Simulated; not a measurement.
# CN on Ta(110), shortbridge start, 2x2 cell: photoemission fingerprints

Wanted: core-level shifts and unfolded surface bands for CN on Ta(110), shortbridge start, 2x2 cell.

Method: DFT, PBE, plane-wave PAW, default files, scalar-relativistic.

### 1. Set-up

The cell holds 4 atoms: 4 Ta. Cell: a = 3.310 Å, b = 2.867 Å, c = 22.022 Å, α = 90.0°, β = 90.0°, γ = 54.7°. It derives from Ta. Vacuum lies along c.

### 2. The clean face

The clean face is the reference for what the added atoms change.

Input file input.yaml:

```yaml
crystal:
  lattice:
    - [3.31, 0.0, 0.0]
    - [1.655, 2.3405234457, 0.0]
    - [0.0, 0.0, 22.0215703372]
  atoms:
    - { symbol: Ta, position: [0.0, 0.0, 0.659424833] }
    - { symbol: Ta, position: [0.5, 0.0, 0.553141611] }
    - { symbol: Ta, position: [0.0, 0.0, 0.446858389] }
    - { symbol: Ta, position: [0.5, 0.0, 0.340575167] }
kpoints:
  mp_grid: { grid: [16, 16, 1] }
scf:
  occupations: { method: fermi_dirac, width: 0.05 }
  n_extra_bands: 12
hamiltonian:
  xc: pbe
  pseudopotentials: { kind: paw }
output:
  forces: true
  write_potential: true
  volumetric_format: []
  dos:
    projected: true
    de: 0.05
    e_range: [-30, 12]
    method: { smearing: { sigma: 0.1, scheme: gaussian } }
efield:
  axis: 3
  dipole_correction: true
relax:
  f_tol: 0.03
  max_steps: 50
  constraints: [{ sites: [2, 3] }]
```

Started as:

```sh
dft run input.yaml --threads 8 --pin off --max-ram 20480MiB --backend cpu --events-out ev --progress --plain --runs-dir out
```

Numbers of over 12 decimals in the logs are rounded to 6 here.

The log of the run:

```text
scf.n_extra_bands = 12 over 26 filled bands (N_el = 52.0): the run solves 38 bands
Engine: dft, aarch64-unknown-linux-gnu
Pseudopotentials: kind: paw
Pseudopotential: Ta, paw, valence charge 13, recommended cutoff 420 eV (normal), Ta.paw
Functional definition: PBE
  parameter kappa = 0.804
  parameter beta = 0.066725
  exchange = pbe_x(kappa = kappa, mu = beta*pi^2/3)
  correlation = pbe_c(beta = beta)
Crystal: 4 atoms, lattice volume = 170.604 Å³
Basis set: ecut = 420 eV, 3347 PW (Γ), exchange–correlation on 48×40×300 points (8 copies of the dense FFT grid, shifted against one another)
Bands: 38, of which v1, the nominal top of the filled ones, is band 26 counted from 1 (25 counted from 0)
Symmetry: 4 space group operations
k-points: 73 of 256
Non-local potential: Ta, projectors of the file, l = 0: 3, l = 1: 2, l = 2: 2, l = 3: 1
PAW form: soft (Blöchl's): semilocal exchange-correlation on the pseudo side does not see the compensation charge
PAW one-centre angular grid: Ta, 590 points (default); XC on 64 Gauss nodes
Initial density: superposition of atomic densities (neutral atoms: chi_scale 0, normalization atom), corrected by the library's trained network
Initial wavefunctions: pseudopotential atomic-orbital guess
Functional: x = pbe(κ = 0.804, μ = 0.219515), c = pbe(β = 0.066725)
SCF iter   1: F=—  HF=-39726.741260 eV  |F-HF|=—  |Δ(HF+E_count)|=         —  Δρ=5.89e-3  dr2=1.22e0  ethr=1.77e-3  p=0.000 e·Å  D=1.55e-13 V/Å  ΔV_dip=-0.00 eV  dr2_dipole=2.81e-6  V_vac-E_F(+/−)=5.02/5.02 eV  ⟨swp⟩=6.7  Hψ=12199  notcnv=0  defer=47
efield: sawtooth ramp at fractional position 0.9500 (placed from the atoms, in the widest stretch of the axis that holds none; the zero of the levels goes with the place), width 0.1000; the density the first Hamiltonian is built on has a dipole p = 0.000 e·Å; the dipole correction subtracts the counter field D = 1.55e-13 V/Å, which shifts the + side's vacuum level by -0.00 eV against the − side's; the planar-averaged density in the ramp window peaks in size at 4.4e-5 e/Å³
preconditioner: auto → LDOS  [metal: Δε(μ)=0.021 eV  Ē_g=5.208 eV  σ=0.050 eV  W_gap=0.10  n_scr=14 (ndim 8)  ℏωp=12.7 eV  f_vac=0.489  D(μ)=5.66/eV (n_scr^D=36)  β→1.0]
SCF iter   2: F=—  HF=-39726.702352 eV  |F-HF|=—  |Δ(HF+E_count)|=   3.89e-2  Δρ=1.70e-3  dr2=9.06e-3  ethr=1.77e-3  p=0.000 e·Å  D=5.84e-6 V/Å  ΔV_dip=-0.00 eV  dr2_dipole=1.32e-6  V_vac-E_F(+/−)=4.85/4.85 eV  ⟨swp⟩=1.0  Hψ=3362  notcnv=0  defer=119
SCF iter   3: F=—  HF=-39726.702121 eV  |F-HF|=—  |Δ(HF+E_count)|=   2.31e-4  Δρ=5.26e-4  dr2=2.55e-3  ethr=1.74e-5  p=-0.000 e·Å  D=-3.85e-7 V/Å  ΔV_dip=0.00 eV  dr2_dipole=7.76e-8  V_vac-E_F(+/−)=4.87/4.87 eV  ⟨swp⟩=2.9  Hψ=5469  notcnv=0  defer=279
SCF iter   4: F=—  HF=-39726.702024 eV  |F-HF|=—  |Δ(HF+E_count)|=   9.71e-5  Δρ=1.36e-4  dr2=1.07e-4  ethr=4.90e-6  p=0.000 e·Å  D=2.06e-6 V/Å  ΔV_dip=-0.00 eV  dr2_dipole=4.67e-12  V_vac-E_F(+/−)=4.86/4.86 eV  ⟨swp⟩=2.4  Hψ=3582  notcnv=0  defer=279
iter 5 did not close the SCF: its close was put off for the readings that it lacked (scf_convergence_deferred on its scf_iter line)
SCF iter   5: F=-39726.702034 eV  HF=-39726.702033 eV  |F-HF|=8.39e-7  |Δ(HF+E_count)|=   8.87e-6  Δρ=3.38e-5  dr2=3.20e-6  ethr=2.06e-7  p=0.000 e·Å  D=1.15e-6 V/Å  ΔV_dip=-0.00 eV  dr2_dipole=4.43e-11  V_vac-E_F(+/−)=4.85/4.85 eV  ⟨swp⟩=2.2  Hψ=3361  notcnv=0  defer=279
SCF iter   6: F=-39726.702035 eV  HF=-39726.702035 eV  |F-HF|=1.40e-7  |Δ(HF+E_count)|=   2.24e-6  Δρ=1.28e-5  dr2=6.56e-7  ethr=6.16e-9  p=0.000 e·Å  D=6.23e-7 V/Å  ΔV_dip=-0.00 eV  dr2_dipole=1.67e-11  V_vac-E_F(+/−)=4.85/4.85 eV  ⟨swp⟩=15.2  Hψ=24231  notcnv=0
SCF 1 converged in 6 iterations: F = -39726.702035 eV  dr2 = 6.56e-7
  greatest PAW one-centre occupation: 0.999 electrons in one spin orbital (limit 2), on the Ta atom at site 3 (counted from 0), in its partial waves of l = 0
relax step   1: F+E_penalty+E_count = -39726.70203505 eV  Δ(F+E_penalty+E_count) = +0.000e0 eV  max|allowed force component| = 4.476e-1 eV/Å  Δτ_max = 0.0000 Å  (6 SCF iters, dr2 threshold 2.25e-5 eV, accepted)
Initial density: handed on by an earlier stage of this run
Initial wavefunctions: those handed on with the density
iter 1 solved again at ethr=2.35e-3 eV; its pass at ethr=3.10e-3 eV (dr2=1.22e0 eV) is discarded
SCF iter   1: F=—  HF=-39726.781910 eV  |F-HF|=—  |Δ(HF+E_count)|=         —  Δρ=1.08e-2  dr2=1.17e0  ethr=2.35e-3  p=0.000 e·Å  D=4.37e-7 V/Å  ΔV_dip=-0.00 eV  dr2_dipole=4.43e-3  V_vac-E_F(+/−)=4.89/4.89 eV  ⟨swp⟩=1.0  Hψ=10552  notcnv=0  defer=236
efield: sawtooth ramp at fractional position 0.9500 (handed on by an earlier solve), width 0.1000; the density the first Hamiltonian is built on has a dipole p = 0.000 e·Å; the dipole correction subtracts the counter field D = 4.37e-7 V/Å, which shifts the + side's vacuum level by -0.00 eV against the − side's; the planar-averaged density in the ramp window peaks in size at 1.8e-5 e/Å³
preconditioner: auto → LDOS  [metal: Δε(μ)=0.003 eV  Ē_g=5.351 eV  σ=0.050 eV  W_gap=0.02  n_scr=14 (ndim 8)  ℏωp=12.7 eV  f_vac=0.497  D(μ)=5.15/eV (n_scr^D=20)  β→1.0]
SCF iter   2: F=—  HF=-39726.719536 eV  |F-HF|=—  |Δ(HF+E_count)|=   6.24e-2  Δρ=6.41e-3  dr2=3.17e-1  ethr=2.25e-3  p=0.015 e·Å  D=1.55e-2 V/Å  ΔV_dip=-0.34 eV  dr2_dipole=1.94e-3  V_vac-E_F(+/−)=4.50/4.84 eV  ⟨swp⟩=2.9  Hψ=4149  notcnv=0  defer=236
SCF iter   3: F=—  HF=-39726.683834 eV  |F-HF|=—  |Δ(HF+E_count)|=   3.57e-2  Δρ=1.89e-3  dr2=2.57e-2  ethr=6.10e-4  p=0.007 e·Å  D=6.93e-3 V/Å  ΔV_dip=-0.15 eV  dr2_dipole=1.18e-3  V_vac-E_F(+/−)=4.71/4.86 eV  ⟨swp⟩=3.2  Hψ=5026  notcnv=0  defer=265
SCF iter   4: F=—  HF=-39726.680060 eV  |F-HF|=—  |Δ(HF+E_count)|=   3.77e-3  Δρ=4.25e-4  dr2=6.83e-4  ethr=4.94e-5  p=0.007 e·Å  D=7.51e-3 V/Å  ΔV_dip=-0.17 eV  dr2_dipole=3.01e-5  V_vac-E_F(+/−)=4.70/4.86 eV  ⟨swp⟩=2.7  Hψ=4707  notcnv=0  defer=268
SCF iter   5: F=—  HF=-39726.680083 eV  |F-HF|=—  |Δ(HF+E_count)|=   2.28e-5  Δρ=1.24e-4  dr2=8.34e-5  ethr=1.31e-6  p=0.007 e·Å  D=7.48e-3 V/Å  ΔV_dip=-0.16 eV  dr2_dipole=1.08e-5  V_vac-E_F(+/−)=4.70/4.86 eV  ⟨swp⟩=2.2  Hψ=3340  notcnv=0  defer=268
SCF iter   6: F=—  HF=-39726.680099 eV  |F-HF|=—  |Δ(HF+E_count)|=   1.58e-5  Δρ=3.85e-5  dr2=1.88e-5  ethr=2.41e-8  p=0.007 e·Å  D=7.30e-3 V/Å  ΔV_dip=-0.16 eV  dr2_dipole=6.77e-6  V_vac-E_F(+/−)=4.70/4.86 eV  ⟨swp⟩=19.3  Hψ=25524  notcnv=0
SCF iter   7: F=-39726.680101 eV  HF=-39726.680102 eV  |F-HF|=9.11e-7  |Δ(HF+E_count)|=   2.76e-6  Δρ=1.30e-5  dr2=1.50e-6  ethr=2.41e-8  p=0.007 e·Å  D=7.23e-3 V/Å  ΔV_dip=-0.16 eV  dr2_dipole=4.41e-8  V_vac-E_F(+/−)=4.70/4.86 eV  ⟨swp⟩=12.6  Hψ=20716  notcnv=0
SCF 2 converged in 7 iterations: F = -39726.680101 eV  dr2 = 1.50e-6
  greatest PAW one-centre occupation: 1.000 electrons in one spin orbital (limit 2), on the Ta atom at site 0 (counted from 0), in its partial waves of l = 0
relax step   2: F+E_penalty+E_count = -39726.68010080 eV  Δ(F+E_penalty+E_count) = +2.193e-2 eV  max|allowed force component| = 8.236e-1 eV/Å  Δτ_max = 0.1931 Å  (7 SCF iters, dr2 threshold 1.25e-5 eV, rejected (line search))
iter 1 solved again at ethr=7.51e-4 eV; its pass at ethr=3.10e-3 eV (dr2=3.90e-1 eV) is discarded
SCF iter   1: F=—  HF=-39726.755644 eV  |F-HF|=—  |Δ(HF+E_count)|=         —  Δρ=5.79e-3  dr2=3.75e-1  ethr=7.51e-4  p=0.007 e·Å  D=7.23e-3 V/Å  ΔV_dip=-0.16 eV  dr2_dipole=4.91e-4  V_vac-E_F(+/−)=4.68/4.84 eV  ⟨swp⟩=1.2  Hψ=9241  notcnv=0  defer=265
efield: sawtooth ramp at fractional position 0.9500 (handed on by an earlier solve), width 0.1000; the density the first Hamiltonian is built on has a dipole p = 0.007 e·Å; the dipole correction subtracts the counter field D = 7.23e-3 V/Å, which shifts the + side's vacuum level by -0.16 eV against the − side's; the planar-averaged density in the ramp window peaks in size at 9.4e-6 e/Å³
preconditioner: auto → LDOS  [metal: Δε(μ)=0.025 eV  Ē_g=5.245 eV  σ=0.050 eV  W_gap=0.12  n_scr=14 (ndim 8)  ℏωp=12.7 eV  f_vac=0.493  D(μ)=5.25/eV (n_scr^D=28)  β→1.0]
SCF iter   2: F=—  HF=-39726.734564 eV  |F-HF|=—  |Δ(HF+E_count)|=   2.11e-2  Δρ=3.31e-3  dr2=7.10e-2  ethr=7.21e-4  p=-0.003 e·Å  D=-2.66e-3 V/Å  ΔV_dip=0.06 eV  dr2_dipole=9.61e-3  V_vac-E_F(+/−)=4.92/4.86 eV  ⟨swp⟩=2.8  Hψ=3966  notcnv=0  defer=266
SCF iter   3: F=—  HF=-39726.725568 eV  |F-HF|=—  |Δ(HF+E_count)|=   9.00e-3  Δρ=1.04e-3  dr2=8.95e-3  ethr=1.37e-4  p=0.003 e·Å  D=3.09e-3 V/Å  ΔV_dip=-0.07 eV  dr2_dipole=6.76e-4  V_vac-E_F(+/−)=4.79/4.86 eV  ⟨swp⟩=2.5  Hψ=4672  notcnv=0  defer=270
SCF iter   4: F=—  HF=-39726.724444 eV  |F-HF|=—  |Δ(HF+E_count)|=   1.12e-3  Δρ=2.44e-4  dr2=4.43e-4  ethr=1.72e-5  p=0.003 e·Å  D=2.69e-3 V/Å  ΔV_dip=-0.06 eV  dr2_dipole=9.94e-5  V_vac-E_F(+/−)=4.80/4.86 eV  ⟨swp⟩=2.1  Hψ=3340  notcnv=0  defer=270
SCF iter   5: F=—  HF=-39726.724443 eV  |F-HF|=—  |Δ(HF+E_count)|=   8.04e-7  Δρ=8.28e-5  dr2=4.48e-5  ethr=8.52e-7  p=0.003 e·Å  D=2.77e-3 V/Å  ΔV_dip=-0.06 eV  dr2_dipole=2.73e-6  V_vac-E_F(+/−)=4.80/4.86 eV  ⟨swp⟩=2.0  Hψ=3333  notcnv=0  defer=270
SCF iter   6: F=—  HF=-39726.724334 eV  |F-HF|=—  |Δ(HF+E_count)|=   1.09e-4  Δρ=1.98e-5  dr2=1.98e-6  ethr=8.62e-8  p=0.003 e·Å  D=2.92e-3 V/Å  ΔV_dip=-0.06 eV  dr2_dipole=5.16e-7  V_vac-E_F(+/−)=4.80/4.86 eV  ⟨swp⟩=2.0  Hψ=3535  notcnv=0  defer=270
SCF iter   7: F=—  HF=-39726.724334 eV  |F-HF|=—  |Δ(HF+E_count)|=   3.79e-7  Δρ=5.95e-6  dr2=1.71e-7  ethr=3.81e-9  p=0.003 e·Å  D=2.96e-3 V/Å  ΔV_dip=-0.07 eV  dr2_dipole=7.09e-9  V_vac-E_F(+/−)=4.80/4.86 eV  ⟨swp⟩=2.5  Hψ=4384  notcnv=0  defer=270
SCF iter   8: F=-39726.724334 eV  HF=-39726.724334 eV  |F-HF|=2.26e-9  |Δ(HF+E_count)|=   8.52e-8  Δρ=1.67e-6  dr2=1.80e-8  ethr=1.92e-10  p=0.003 e·Å  D=3.00e-3 V/Å  ΔV_dip=-0.07 eV  dr2_dipole=1.91e-11  V_vac-E_F(+/−)=4.79/4.86 eV  ⟨swp⟩=16.5  Hψ=21436  notcnv=0
SCF 3 converged in 8 iterations: F = -39726.724334 eV  dr2 = 1.80e-8
relax step   3: F+E_penalty+E_count = -39726.72433416 eV  Δ(F+E_penalty+E_count) = -2.230e-2 eV  max|allowed force component| = 2.027e-2 eV/Å  Δτ_max = 0.0955 Å  (8 SCF iters, accepted)
NSCF: frozen V_eff on 73 k-points
the band table was solved once a step of the walk had ended and its energy, with any forces and stress, was formed, with the checks that follow a solve (13878 applications of the Hamiltonian). They found nothing against the state; the energy, forces and stress were not computed again (output.eigenvalues in the input reference)
WARN: The output density's exchange-correlation potential varies sharply where the density is thin. Do not read a vacuum level from v_tot or v_xc, or from such a field of the output density. On a cell that repeats whose density bears no net charge and no dipole along the vacuum's axis use v_es (v_loc + v_h of the components); under efield.dipole_correction with no amplitude use v_es + v_field, which holds any externa [...]
SCF converged after 8 iterations
Free energy (F): -39726.724334 eV
Harris-Foulkes:  -39726.724334 eV  (|F-HF|=2.26e-9)
Internal energy: -39726.681452 eV  (E = F + TS)
E sigma→0 (E₀):  -39726.702893 eV
Entropy (-TS):   -0.042882 eV (-10.721 meV/atom)
Fermi energy:    5.290179 eV
Dipole field:    D = 0.002992 V/Å  (p = 0.002821 e·Å, saw-weighted, corrected)
Work function:   Φ+ = 4.7948 eV   Φ− = 4.8607 eV
Levels:          The Fermi level and band energies are counted from a zero that moves with the ramp; work functions are not
--- Per-component energies (eV) ---
  E_band       = -1113.534408
  E_kinetic    = 1457.861146
  E_local      = -42247.429408  (includes V_loc(G=0)·N_el)
  E_nonlocal   = 59.619798
  E_hartree    = 20439.310092
  E_xc         = -870.177074
  E_vxc        = -811.295176  (∫ρ·V_xc dr)
  E_paw        = -33585.911834  (= ΣΔE_a)
  E_vpaw       = -450.894263  (= ΣTr[D̂ρ^β])
  E_aug_tail   = 0.000572  (compensation charges beyond the density's cutoff)
  E_efield     = 0.000004  (sawtooth field / dipole correction)
  E_vefield    = 0.003661  (∫n·V_field dr)
  E_ewald      = 15020.045251
  E_smearing   = -0.042882  (= −TS)
  E_closure    = -0.000000  (closes the sum)
  Σ components = -39726.724334   (vs F -39726.724334, Δ=0.00e0)
--- Forces (eV/Å), atoms counted from 1 ---
  atom   1  Ta     0.00000000     0.00000000     0.02027356
  atom   2  Ta     0.00000000    -0.00000000    -0.01148253
  atom   3  Ta     0.00000000    -0.00000000    -0.46748629
  atom   4  Ta     0.00000000     0.00000000     0.45872247
  max |Σ_I F_I| component: 2.72e-5 eV/Å
--- Band table (eV; the first three rows and the last of 73) ---
  k-point 0: bands = [... 22 lower, 4.7882, 5.0032, 5.1144, 5.6802, 5.7221, 5.8677, 6.3114, 6.5660, ... 8 higher]
  k-point 1: bands = [... 22 lower, 4.7965, 5.1463, 5.1564, 5.6066, 5.8198, 5.8825, 6.2195, 6.2712, ... 8 higher]
  k-point 2: bands = [... 22 lower, 4.8581, 5.0399, 5.3916, 5.5289, 5.6027, 5.9124, 6.0532, 6.3325, ... 8 higher]
  k-point 72: bands = [... 22 lower, 4.0229, 4.4821, 4.5083, 4.6812, 5.4757, 5.5239, 5.7528, 7.5447, ... 8 higher]
--- Relaxed structure (3 steps of the walk, 2 accepted, 0 SCFs on fresh bases) ---
  F+E_penalty+E_count = -39726.72433416 eV   max|allowed force component| = 2.027e-2 eV/Å
  atoms:
    - { symbol: Ta, position: [1.1327938433639588e-18, -2.2655876867279176e-18, 0.655087] }
    - { symbol: Ta, position: [0.5, 0, 0.553215] }
    - { symbol: Ta, position: [0.0, 0.0, 0.446858389] }
    - { symbol: Ta, position: [0.5, 0.0, 0.340575167] }
```

It took 13 s on 8 threads of Arm Neoverse V2, shared host; peak memory 0.86 GiB.

Step by step:

| step | energy less that of the first step (eV) | largest force component (eV/Å) |
| --- | --- | --- |
| 1 | 0.0000 | 0.4476 |
| 2 | 0.0219 | 0.8236 |
| 3 | -0.0223 | 0.0203 |

Relaxation step 2 was tried and not accepted.

The run keeps the 4 symmetry operations that it works with, so distortions that break them were not tested.

The atoms that moved most (Å):

| atom | dx | dy | dz | length |
| --- | --- | --- | --- | --- |
| Ta1 | 0.000 | 0.000 | -0.096 | 0.096 |

Numbers from this step:

- free energy: -39726.7243 eV
- energy at zero smearing: -39726.7029 eV
- smearing term TS: 0.04288 eV
- Fermi energy: 5.290 eV
- symmetry operations: 4
- zero of energy: Fermi level
- share of occupied states in no projected shell: 0.0179 of the occupied states in the window
- DOS at the Fermi level: 5.109 states/eV/cell
- work function, upper face: 4.795 eV
- work function, lower face: 4.861 eV

Maxima picked by a test of local sharpness, so broad peaks and shoulders can be missing; peaks within 0.45 eV of a curve's cut are left out. Valence peaks, by row:

| photon energy (eV) | binding energy (eV) | height (% of the maximum within 13 eV) | main shell | its share (%) |
| --- | --- | --- | --- | --- |
| 21.2 | 2.9 | 48.43 | Ta 5d | 99.73 |
| 21.2 | 1.3 | 100 | Ta 5d | 99.76 |
| 21.2 | 0.65 | 91.36 | Ta 5d | 99.61 |
| 21.2 | 0.3 | 91.43 | Ta 5d | 99.42 |
| 150 | 2.95 | 52.18 | Ta 5d | 86.25 |
| 150 | 1.25 | 97.94 | Ta 5d | 97.52 |
| 150 | 0.6 | 99.62 | Ta 5d | 93 |
| 150 | 0.3 | 100 | Ta 5d | 91.59 |
| 1487 | 2.9 | 50.8 | Ta 5d | 95.6 |
| 1487 | 1.35 | 100 | Ta 5d | 99.21 |
| 1487 | 0.65 | 87.46 | Ta 5d | 97.62 |
| 1487 | 0.3 | 89.48 | Ta 5d | 96.8 |
| 2984 | 2.9 | 51.6 | Ta 5d | 93.77 |
| 2984 | 1.35 | 100 | Ta 5d | 98.86 |
| 2984 | 0.65 | 87.02 | Ta 5d | 96.61 |
| 2984 | 0.3 | 89.73 | Ta 5d | 95.43 |
| 8048 | 2.9 | 56.5 | Ta 5d | 83.77 |
| 8048 | 1.3 | 100 | Ta 5d | 96.73 |
| 8048 | 0.65 | 89.84 | Ta 5d | 90.96 |
| 8048 | 0.3 | 94.86 | Ta 5d | 88.04 |

The planar mean, electrostatic potential oscillates, so the rows of the table below give means over windows of 1 Å about each position, cut where the curve ends. Its maxima inside the range that stand out by 2 % of the span (Å: eV): 8.7: -1.26, 11.0: -1.24, 13.4: -2.26. Its minima: 7.5: -19.7, 9.8: -19.5, 12.2: -19.5, 14.4: -19.6.

From the Fermi level. The planar mean, electrostatic potential by z; means over each step:

| z (Å) | planar mean, electrostatic potential (eV) |
| --- | --- |
| 0 | 4.84 |
| 1 | 4.86 |
| 2 | 4.86 |
| 3 | 4.86 |
| 4 | 4.83 |
| 5 | 4.58 |
| 6 | 2.14 |
| 7 | -11.7 |
| 8 | -11.5 |
| 9 | -5.89 |
| 10 | -15.8 |
| 11 | -3.65 |
| 12 | -15.6 |
| 13 | -6.60 |
| 14 | -12.8 |
| 15 | -10.4 |
| 16 | 2.50 |
| 17 | 4.56 |
| 18 | 4.77 |
| 19 | 4.79 |
| 20 | 4.79 |
| 21 | 4.80 |

The spectra weight each projected shell by its atomic cross section (Dirac–Hartree–Slater) and angular factor, for linear light with the analyser at 0° from the polarisation. Broadening, on top of any smearing of the DOS itself: a Gaussian of 0.2 eV and a Lorentzian of 0.05 eV plus 0.05 times the binding energy (full widths), Fermi edge at 300 K. Each atom is damped by exp[−depth/(λ cos θ)], θ = 75° from the normal, λ from the universal curve. The files freeze Ta 4f, so the spectra stop above those lines. Curves are cut 10 eV under the photon energy, above any shell that the free atom's threshold puts out of reach, or at the lower edge of the window: 9.2 eV at 21.2 eV, 9.2 eV at 150 eV, 9.2 eV at 1486.7 eV, 9.2 eV at 2984.3 eV and 9.2 eV at 8047.8 eV. Dipole terms alone, which is rough above 3 keV; no background, satellites or final-state effects.

How the area divides among the shells (%):

| shell | 21.2 eV | 150 eV | 1486.7 eV | 2984.3 eV | 8047.8 eV |
| --- | --- | --- | --- | --- | --- |
| Ta 6s | 0.0 | 13.5 | 4.8 | 6.8 | 17.6 |
| Ta 5d | 99.6 | 86.3 | 94.9 | 92.8 | 81.5 |

Cross sections used, in Mb an electron:

| shell | 21.2 eV | 150 eV | 1486.7 eV | 2984.3 eV | 8047.8 eV |
| --- | --- | --- | --- | --- | --- |
| Ta 6s | 0.025 | 0.0056 | 2.3e-4 | 7.0e-5 | 1.1e-5 |
| Ta 5d | 5.2 | 0.0093 | 0.0012 | 2.6e-4 | 1.6e-5 |

At the Fermi level the DOS is 5.11 states/eV a cell, and on the broadened curves Ta 5d holds 84 % of the total there.

[end of part 1 of 5]

[Logs are printed without paths, hosts, clocks, repeated set-up lines and the standing remarks that a program may print on its own settings, such as how far it seeks lower states.]

[Hosts, paths, dates, database ids (printed as entryN), source tags and the programs' standing remarks are cut or masked in the printed files.]

[Maps of the electrostatic potential energy from the program leave out the sawtooth potential of an applied field or a dipole correction, so their vacuum need not be flat; work functions include it.]
